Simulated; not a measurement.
# Mo2CO2 MXene bilayer, AA: dipole of the cell against applied field, fitted and tested on a withheld row

System: Mo2CO2 MXene bilayer, AA, 4 O, 4 Mo and 2 C in the cell. Cell as run: a = 3.077, b = 3.077, c = 29.304 Å, angles 90.0, 90.0, 120.0°, 10 atoms. From the study “Mo2CO2 MXene bilayer (AA) in a perpendicular field”.

Method: plane-wave DFT, PBE-D3(BJ), built-in PAW; response to a field along the normal, atoms held. The program's warnings: xc potential rough in thin density. There is no gap over 0.03 eV, with or without the field. The main runs have no spin polarisation; a magnetic state could lie lower and would change these results. The field series itself is without spin-orbit coupling.

Computed values, one withheld:

| applied field (V/Å) | dipole of the cell (e·Å) |
| --- | --- |
| -0.25 | ? |
| -0.03 | -0.0167 |
| 0 | 0.0000 |
| 0.03 | 0.0167 |
| 0.15 | 0.0834 |
| 0.25 | 0.1390 |

**Question.** What dipole of the cell should the row at applied field = -0.25 V/Å hold? Fit a suitable law to the other rows.

**Law.** In a weak field the induced dipole is proportional to the field, so the points should lie on a straight line whose intercept is the permanent dipole. In symbols, p = c0 + c1 F, with dipole of the cell in e·Å.

**Fit.** Least squares on 5 rows: the means are 0.08 for F and 0.04448 for the value; the sums about the means are Sxx = 0.0548 and Sxy = 0.03047. So c1 = Sxy/Sxx = 0.556022 and c0 = 0.04448 − c1 × 0.08 = -1.7518e-6.

| applied field (V/Å) | computed | fit | computed − fit |
| --- | --- | --- | --- |
| -0.03 | -0.0167 | -0.01668 | -0.00002 |
| 0 | 0.0000 | 0.00000 | 0.00000 |
| 0.03 | 0.0167 | 0.01668 | 0.00002 |
| 0.15 | 0.0834 | 0.08340 | 0.00000 |
| 0.25 | 0.1390 | 0.13900 | 0.00000 |

The slope, 0.556 e Å²/V, is the response of the cell; times 14.40 eV Å it is a polarisability volume α of 8.01 Å³. Over the cell's area of 8.198 Å², 4πα/A = 12.3 Å, which in a slab model is d (1 − 1/ε).

**Prediction.** At applied field = -0.25 V/Å the law predicts -0.13901 e·Å. The computed value is -0.1390 e·Å, within one unit of its last digit of the prediction. The row lies beyond the fitted rows, so this is an extrapolation. The miss is of the size of the rounding of the printed values.

Measured cost of this study's runs, whether or not they are used above (PBE-D3(BJ), Mo2CO2, 10 atoms, k-mesh 18×18×1, cutoff 420 eV), all on 4 threads of Intel Xeon Platinum 8488C (Sapphire Rapids), shared host:

| run | runs | wall time |
| --- | --- | --- |
| SCF, bands and DOS | 2 | 33 to 36 s each |
| SCF and bands | 4 | 18 s each |

[Hosts, paths, dates, database ids (printed as entryN), source tags and the programs' standing remarks are cut or masked in the printed files.]

[Maps of the electrostatic potential energy from the program leave out the sawtooth potential of an applied field or a dipole correction, so their vacuum need not be flat; planar profiles and work functions include it.]
